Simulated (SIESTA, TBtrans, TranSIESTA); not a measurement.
# Transport through 4 layers of CaO(001) between Ta(100) leads (relaxed at zero bias, lead layers held), part 4 of 4

Aim: how much does the transmission of 4 layers of CaO(001) between Ta(100) leads (relaxed at zero bias, lead layers held) hang on the level of theory, and what does each level cost? The current runs along the third cell vector; the first and last atoms are layers of the leads.

SIESTA 5.4.2, TranSIESTA 5.4.2 and TBtrans 5.4.2; PBE, numerical atomic orbitals (DZP), PseudoDojo norm-conserving files converted to PSML; other levels are named step by step (the session's first sound run).

So far, conductance (G₀): step 5 (T(E) at 0 V) 1.0e-4; step 7 (case periodic cell) 9.1e-5; step 9 (case basis SZP, periodic cell) 2.7e-4.

**10. Self-consistent junction, 0 V, case functional LDA, periodic cell**

This step: LDA, numerical atomic orbitals (DZP), PseudoDojo norm-conserving files converted to PSML; periodic run of the junction (SIESTA 5.4.2).

Changed here: functional LDA, periodic cell. The functional moves the levels of the channel against the Fermi level. The electrode was run again at this level first.

The input, DEV.fdf:

```
SystemLabel DEV
NumberOfAtoms 20
NumberOfSpecies 3
%block ChemicalSpeciesLabel
  1 73 Ta
  2 8 O
  3 20 Ca
%endblock ChemicalSpeciesLabel
LatticeConstant 1.0 Ang
%block LatticeVectors
  3.320000 0.000000 0.000000
  0.000000 3.320000 0.000000
  0.000000 0.000000 29.980000
%endblock LatticeVectors
AtomicCoordinatesFormat Ang
%block AtomicCoordinatesAndAtomicSpecies
  0.000000 0.000000 0.830000 1
  1.660000 1.660000 2.490000 1
  0.000000 0.000000 4.150000 1
  1.660000 1.660000 5.810000 1
  0.000000 -0.000000 7.489552 1
  1.660000 1.660000 8.880706 1
  1.660000 1.660000 11.224863 2
  -0.000000 -0.000000 11.172694 3
  -0.000000 -0.000000 13.724969 2
  1.660000 1.660000 13.729278 3
  1.660000 1.660000 16.254879 2
  0.000000 -0.000000 16.250936 3
  -0.000000 -0.000000 18.754915 2
  1.660000 1.660000 18.807401 3
  -0.000000 -0.000000 21.099097 1
  1.660000 1.660000 22.490498 1
  0.000000 0.000000 24.170000 1
  1.660000 1.660000 25.830000 1
  0.000000 0.000000 27.490000 1
  1.660000 1.660000 29.150000 1
%endblock AtomicCoordinatesAndAtomicSpecies
XC.Functional LDA
XC.Authors PW92
PAO.BasisSize DZP
PAO.EnergyShift 0.01 Ry
PAO.SplitNorm 0.15
Mesh.Cutoff 300 Ry
ElectronicTemperature 300 K
Spin non-polarized
MaxSCFIterations 200
SCF.MustConverge true
SCF.DM.Tolerance 0.0001
SCF.H.Tolerance 0.001 eV
SCF.Mixer.Method Pulay
SCF.Mixer.Weight 0.05
SCF.Mixer.History 10
WriteMullikenPop 1
%block kgrid.MonkhorstPack
  8 0 0 0.0
  0 8 0 0.0
  0 0 2 0.0
%endblock kgrid.MonkhorstPack
%block TS.Elecs
  Left
  Right
%endblock TS.Elecs
%block TS.Elec.Left
  HS ELEC.TSHS
  DM-init bulk
  chemical-potential Left
  semi-inf-direction -A3
  electrode-position 1
  bulk true
  Eta 0.0001 eV
  Out-of-core true
  tbt.Out-of-core false
%endblock TS.Elec.Left
%block TS.Elec.Right
  HS ELEC.TSHS
  DM-init bulk
  chemical-potential Right
  semi-inf-direction +A3
  electrode-position end -1
  bulk true
  Eta 0.0001 eV
  Out-of-core true
  tbt.Out-of-core false
%endblock TS.Elec.Right
%block TS.ChemPots
  Left
  Right
%endblock TS.ChemPots
%block TS.ChemPot.Left
  mu V/2
  contour.eq
    begin
      C-Left
      T-Left
    end
%endblock TS.ChemPot.Left
%block TS.Contour.C-Left
  part circle
  from -90.0 eV + V/2 to -10 kT + V/2
  points 40
  method g-legendre
%endblock TS.Contour.C-Left
%block TS.Contour.T-Left
  part tail
  from prev to inf
  points 10
  method g-fermi
%endblock TS.Contour.T-Left
%block TS.ChemPot.Right
  mu -V/2
  contour.eq
    begin
      C-Right
      T-Right
    end
%endblock TS.ChemPot.Right
%block TS.Contour.C-Right
  part circle
  from -90.0 eV - V/2 to -10 kT - V/2
  points 40
  method g-legendre
%endblock TS.Contour.C-Right
%block TS.Contour.T-Right
  part tail
  from prev to inf
  points 10
  method g-fermi
%endblock TS.Contour.T-Right
TS.Elecs.Neglect.Principal true
TS.Contours.Eq.Pole 2.5 eV
%block TS.Contours.nEq
  neq
%endblock TS.Contours.nEq
%block TS.Contour.nEq.neq
  part line
  from -|V|/2 - 5 kT to |V|/2 + 5 kT
  delta 0.02 eV
  method mid-rule
%endblock TS.Contour.nEq.neq
Diag.ParallelOverK true
SaveElectrostaticPotential true
DM.UseSaveDM true
SolutionMethod diagon
TS.HS.Save true
```

The run is started by

```sh
> OMP_NUM_THREADS=1 mpirun -n 4 siesta DEV.fdf > lda.scf0.out
```

Output:

```text
[...]
initatomlists: Number of atoms, orbitals, and projectors:     20   316   508
siesta: k-grid: Number of k-points = 77
Attempting to read DM from file... Failed...
InitMesh: MESH = 36 x 36 x 320 = 414720
[...]
iscf     Eharris(eV)        E_KS(eV)     FreeEng(eV)     dDmax    Ef(eV) dHmax(eV)
[...]
scf:   24   -27278.255057   -27278.255059   -27278.281346  0.000076 -3.857867  0.001592
   scf:   25   -27278.255058   -27278.255059   -27278.281346  0.000054 -3.857877  0.001433
   scf:   26   -27278.255055   -27278.255057   -27278.281347  0.000151 -3.857944  0.000571
   scf:   27   -27278.255055   -27278.255056   -27278.281347  0.000053 -3.857949  0.000390
[...]
SCF Convergence by DM+H criterion
max |DM_out - DM_in|         :     0.0000532322
max |H_out - H_in|      (eV) :     0.0003895292
SCF cycle converged after 27 iterations
siesta:         Total =  -27278.255056
siesta:         Fermi =      -3.857949
Job completed
```

The job ended after 1.8 min (4 MPI ranks of Arm Neoverse V1, shared host; peak memory 1.1 GiB).

Counted from each run's Fermi level, the end layer's on-site energies lie 0.048 eV from those of the bulk electrode, a small step on average. The largest force on an atom between the electrode layers is 0.33 eV/Å.

**11. T(E) at 0 V, case functional LDA, periodic cell**

This step: LDA, numerical atomic orbitals (DZP), PseudoDojo norm-conserving files converted to PSML; Hamiltonian of the periodic cell between leads' self-energies (TBtrans 5.4.2).

The input, TBT.fdf:

```
TS.Voltage 0 eV
TBT.HS DEV.TSHS
%block TBT.k
  16 0 0 0.0
  0 16 0 0.0
  0 0 1 0.0
%endblock TBT.k
%block TBT.Contour.line
  from -0.62 eV to 0.62 eV
  delta 0.04 eV
  method mid-rule
%endblock TBT.Contour.line
TBT.T.Bulk true
TBT.DOS.Gf true
TBT.T.Eig 0
TBT.Elecs.Eta 0.0001 eV
%include DEV.fdf
```

The run is started by

```sh
> OMP_NUM_THREADS=1 mpirun -n 4 tbtrans TBT.fdf > lda.tbt0.out
```

Output:

```text
[set-up: chosen lines alone; mixer, timer, moment and ruler lines and repeats of a warning are left out throughout]
                           *  WELCOME TO TBtrans  *
reinit: Reading from file TBT.fdf
reinit: System Label: DEV
tbt: Number of transport k-points = 130
tbt: Electronic temperature (reference)             =  300.0000 K
tbt: No applied bias
tbt:           >> Electrodes <<
tbt: >> Left
tbt:   Chemical shift                               =    0.000000 eV
tbt:   Electronic temperature                       =  300.000000 K
[...]
tbt:   Chemical shift                               =    0.000000 eV
tbt:   Electronic temperature                       =  300.000000 K
tbt:   Electrode self-energy imaginary Eta          =  0.1000E-03 eV
ts:              >> TBtrans contour <<
 Left principal cell is perfect!
 Right principal cell is perfect!
Region (12): [A]-device
  [ 5 -- 16 ]
  [ 1 -- 4 ]
  [ 17 -- 20 ]
  [ 12 -- 16 ]
Region (3): [TRI] device region
tbt: [memory] sum of electrode and sparse: 10.090 MB
tbt: Estimated file size of DEV.TBT.nc: 4.912 MB
[...]
Currents (ensure entire Fermi function window):
Left -> Right, V [V] / I [A]:  0.00000     V /  0.00000     A
Left -> Right, V [V] / P [W]:  0.00000     V /  0.00000     W
```

Run time: 62 s. Hardware: 4 MPI ranks; peak memory 0.21 GiB.

One spin. Transmission against energy, zero at the Fermi level:

```
energy (eV)  transmission
     -0.600        4.3e-5
     -0.560        2.9e-5
     -0.480        4.4e-5
     -0.440        3.6e-5
     -0.360        1.3e-4
     -0.320        3.5e-4
     -0.240        7.8e-5
     -0.200        6.4e-5
     -0.160        6.3e-5
     -0.080        7.4e-5
     -0.040        1.7e-4
      0.000        1.4e-4
      0.040        1.4e-4
      0.080        1.6e-4
      0.160        2.3e-4
      0.200        2.8e-4
      0.240        0.0136
      0.320        5.3e-4
      0.360        0.0266
      0.440       0.00922
      0.480        0.0119
      0.520        0.0142
      0.560        0.0139
      0.600       0.00245
```

The conductance is 1.4e-4 G0, 44 % over that of the case PBE, DZP. Per area that is a resistance of 9.90 Ω µm².

**12. The junction at zero bias**

This step: PBE, numerical atomic orbitals (DZP), PseudoDojo norm-conserving files converted to PSML; periodic run of the junction (SIESTA 5.4.2).

 The transverse mesh named in this case acts in the transmission step alone.

Changes to DEV.fdf since step 10:

```diff
@@ -37,4 +37,4 @@
 %endblock AtomicCoordinatesAndAtomicSpecies
-XC.Functional LDA
-XC.Authors PW92
+XC.Functional GGA
+XC.Authors PBE
 PAO.BasisSize DZP
```

The run is started by

```sh
> OMP_NUM_THREADS=1 mpirun -n 4 siesta DEV.fdf > dense.scf0.out
```

Output:

```text
[...]
initatomlists: Number of atoms, orbitals, and projectors:     20   316   508
siesta: k-grid: Number of k-points = 77
Attempting to read DM from file... Failed...
InitMesh: MESH = 36 x 36 x 320 = 414720
[...]
iscf     Eharris(eV)        E_KS(eV)     FreeEng(eV)     dDmax    Ef(eV) dHmax(eV)
[...]
scf:   24   -27265.204627   -27265.204626   -27265.234252  0.000097 -3.656813  0.002244
   scf:   25   -27265.204627   -27265.204627   -27265.234253  0.000062 -3.656869  0.001815
   scf:   26   -27265.204629   -27265.204628   -27265.234254  0.000138 -3.656834  0.001654
   scf:   27   -27265.204629   -27265.204628   -27265.234254  0.000045 -3.656863  0.000776
[...]
SCF Convergence by DM+H criterion
max |DM_out - DM_in|         :     0.0000454044
max |H_out - H_in|      (eV) :     0.0007760110
SCF cycle converged after 27 iterations
siesta:         Total =  -27265.204628
siesta:         Fermi =      -3.656863
Job completed
```

Run time: 1.9 min. Hardware: 4 MPI ranks; peak memory 1.1 GiB.

Counted from each run's Fermi level, the end layer's on-site energies lie 0.037 eV from those of the bulk electrode, a small step on average.

**13. Transmission at zero bias**

This step: PBE, numerical atomic orbitals (DZP), PseudoDojo norm-conserving files converted to PSML; Hamiltonian of the periodic cell between leads' self-energies (TBtrans 5.4.2).

Changes to TBT.fdf since step 11:

```diff
@@ -3,4 +3,4 @@
 %block TBT.k
-  16 0 0 0.0
-  0 16 0 0.0
+  32 0 0 0.0
+  0 32 0 0.0
   0 0 1 0.0
```

The run is started by

```sh
> OMP_NUM_THREADS=1 mpirun -n 4 tbtrans TBT.fdf > dense.tbt0.out
```

Output:

```text
[set-up: chosen lines alone; mixer, timer, moment and ruler lines and repeats of a warning are left out throughout]
                           *  WELCOME TO TBtrans  *
reinit: Reading from file TBT.fdf
reinit: System Label: DEV
tbt: Number of transport k-points = 514
tbt: Electronic temperature (reference)             =  300.0000 K
tbt: No applied bias
tbt:           >> Electrodes <<
tbt: >> Left
tbt:   Chemical shift                               =    0.000000 eV
tbt:   Electronic temperature                       =  300.000000 K
[...]
tbt:   Chemical shift                               =    0.000000 eV
tbt:   Electronic temperature                       =  300.000000 K
tbt:   Electrode self-energy imaginary Eta          =  0.1000E-03 eV
ts:              >> TBtrans contour <<
 Left principal cell is perfect!
 Right principal cell is perfect!
Region (12): [A]-device
  [ 5 -- 16 ]
  [ 1 -- 4 ]
  [ 17 -- 20 ]
  [ 12 -- 16 ]
Region (3): [TRI] device region
tbt: [memory] sum of electrode and sparse: 10.171 MB
tbt: Estimated file size of DEV.TBT.nc: 19.411 MB
[...]
Currents (ensure entire Fermi function window):
Left -> Right, V [V] / I [A]:  0.00000     V /  0.00000     A
Left -> Right, V [V] / P [W]:  0.00000     V /  0.00000     W
```

Elapsed: 4.1 min, on 4 MPI ranks; peak memory 0.22 GiB.

One spin. Table of transmission by energy, zero at the Fermi level:

energy (eV), log10 transmission and a bar from the least value:
```
   -0.600       -4.4 #
   -0.560       -2.4 ##########################
   -0.520       -3.3 ###############
   -0.480       -4.2 ##
   -0.440       -3.0 ###################
   -0.400       -4.4 
   -0.360       -4.3 ##
   -0.320       -3.8 #########
   -0.280       -4.3 ##
   -0.240       -4.3 ##
   -0.200       -4.3 ##
   -0.160       -3.9 #######
   -0.120       -4.3 ##
   -0.080       -4.3 ##
   -0.040       -4.2 ###
    0.000       -4.1 ####
    0.040       -4.1 #####
    0.080       -4.1 #####
    0.120       -4.1 #####
    0.160       -4.0 ######
    0.200       -3.9 #######
    0.240       -3.5 ############
    0.280       -3.7 ##########
    0.320       -2.8 ######################
    0.360       -3.5 #############
    0.400       -3.1 ##################
    0.440       -3.2 #################
    0.480       -2.1 ##############################
    0.520       -2.5 #########################
    0.560       -2.6 ########################
    0.600       -2.2 ##############################
```

The conductance is 7.3e-5 G0, 27 % under that of the case PBE, DZP. Per area that is a resistance of 19.4 Ω µm².

**14. Levels compared**

This step: transmission of one junction over levels of basis, functional and code, with cost (SIESTA post-processed).

The levels are set side by side. They share one geometry, unless a row names other leads, so they differ by the settings that each row names.

Times from shared hosts. Ladder, by row:

```
                                 level  program  T at E_F, sum over listed spins  conductance (G0)  r.m.s. of T(E) from the first row  core-minutes, all zero-bias steps
                              PBE, DZP  TBtrans                          1.60e-4           1.00e-4                                  0                              22.18
                         periodic cell  TBtrans                          1.37e-4           9.10e-5                            7.65e-4                               12.2
              basis SZP, periodic cell  TBtrans                          5.12e-4           2.67e-4                           0.006134                               5.88
         functional LDA, periodic cell  TBtrans                          1.43e-4           1.44e-4                           0.006893                              12.42
periodic cell, transverse k mesh 32×32  TBtrans                          7.98e-5           7.32e-5                           0.001721                              24.76
```

1e-10 stands for smaller values and for energies where a level's lead has no channel. Transmission against energy, zero at the Fermi level:

```
energy (eV)  PBE, DZP  periodic cell  basis SZP, periodic cell  functional LDA, periodic cell  periodic cell, transverse k mesh …
     -0.600    8.8e-5         3.3e-5                    2.9e-5                         4.3e-5                              4.4e-5
     -0.560    2.7e-5         2.9e-5                    2.5e-5                         2.9e-5                             0.00364
     -0.520    5.0e-5        0.00178                    3.0e-4                         6.2e-4                              4.8e-4
     -0.440    2.9e-5         2.9e-5                    5.8e-5                         3.6e-5                             0.00104
     -0.400    3.6e-5         3.7e-5                    4.0e-5                         4.9e-5                              3.6e-5
     -0.360    6.0e-5         7.6e-5                    6.3e-5                         1.3e-4                              5.2e-5
     -0.320    3.0e-4         2.5e-4                    3.3e-4                         3.5e-4                              1.7e-4
     -0.280    5.8e-5         5.6e-5                    7.4e-5                         8.6e-5                              5.5e-5
     -0.200    5.5e-5         4.1e-5                    6.7e-5                         6.4e-5                              5.3e-5
     -0.160    4.7e-5         4.2e-5                    6.8e-5                         6.3e-5                              1.3e-4
     -0.120    4.7e-5         4.4e-5                    7.3e-5                         6.7e-5                              5.2e-5
     -0.080    5.0e-5         4.6e-5                    7.9e-5                         7.4e-5                              5.2e-5
     -0.040    6.3e-5         6.0e-5                    1.1e-4                         1.7e-4                              5.7e-5
      0.000    1.6e-4         1.4e-4                    5.1e-4                         1.4e-4                              8.0e-5
      0.040    8.5e-5         8.1e-5                    2.2e-4                         1.4e-4                              8.4e-5
      0.080    8.8e-5         8.7e-5                    2.5e-4                         1.6e-4                              8.2e-5
      0.120    9.7e-5         9.9e-5                    3.0e-4                         1.9e-4                              8.8e-5
      0.160    1.1e-4         1.2e-4                    3.8e-4                         2.3e-4                              1.1e-4
      0.200    1.3e-4         1.4e-4                    5.3e-4                         2.8e-4                              1.2e-4
      0.280    2.1e-4         2.6e-4                   0.00180                         3.6e-4                              2.2e-4
      0.320    3.8e-4         1.7e-4                   0.00160                         5.3e-4                             0.00169
      0.360    2.0e-4         2.2e-4                   0.00742                         0.0266                              3.5e-4
      0.400    2.9e-4        0.00105                    0.0244                         0.0162                              8.5e-4
      0.440   0.00151         7.8e-4                   0.00366                        0.00922                              6.8e-4
      0.520   0.00621        0.00535                   0.00267                         0.0142                             0.00297
      0.560   0.00692        0.00512                   0.00212                         0.0139                             0.00248
      0.600    0.0114        0.00837                   0.00160                        0.00245                             0.00675
```

**15. Outcome**

```
conductance, PBE, DZP                                                                : 1.0e-4 G₀
conductance, periodic cell                                                           : 9.1e-5 G₀
conductance, basis SZP, periodic cell                                                : 2.7e-4 G₀
conductance, functional LDA, periodic cell                                           : 1.4e-4 G₀
conductance, periodic cell, transverse k mesh 32×32                                  : 7.3e-5 G₀
largest force component left on a free atom in the relaxation shown, at its settings : 0.0457 eV/Å
```

**Reading.** The conductance is 1.0e-4 G0 by PBE, DZP and spans 7.3e-5 (periodic cell, transverse k mesh 32×32) to 2.7e-4 G0 (basis SZP, periodic cell) over the 5 levels of the ladder counted here; side tests aren't counted. So the choice decides the result. In the case PBE, DZP the junction passes 0.0039 % of what the lead's channels allow, which is tunnelling. Among rungs that give a conductance the cost spans 5.9 to 25 core-minutes on shared hosts, where costs within about 30 % count as alike and the number of cycles enters too; among the ladder's rungs the cheapest within 10 % of the conductance by PBE, DZP is periodic cell, a match at the Fermi level that need not hold over the whole curve. In the case basis SZP, periodic cell T(E) doesn't run one way near the Fermi level; it lies from 7.9e-5 to 5.1e-4 within 0.08 eV. T(E) is not on one transverse mesh throughout (16×16 and 32×32), so differences between cases hold the meshes' errors too. TranSIESTA warns that the electrodes have fewer than the 20 k-points along the current that it recommends. The first level has open boundaries; rungs on a periodic cell are best compared with each other, since against an open run the change of boundary enters too. The barrier is strained to the lead's lattice, with one termination and registry; semilocal functionals give it too small a gap. Spin-orbit coupling is left out. Of the session's 17 records, 4 are not shown: repeated electrode runs and relaxations, cycles of the same form as earlier ones, some side tests of settings, or summaries that rest on unsound runs.

[Logs are printed without paths, hosts, clocks, repeated set-up lines and the standing remarks that a program may print on its own settings, such as how far it seeks lower states.]

[Hosts, paths, dates, database ids (printed as entryN), source tags and the programs' standing remarks are cut or masked in the printed files.]

[The hand estimate by Mott's formula is printed only where it lies within 25 % of the full integral.]
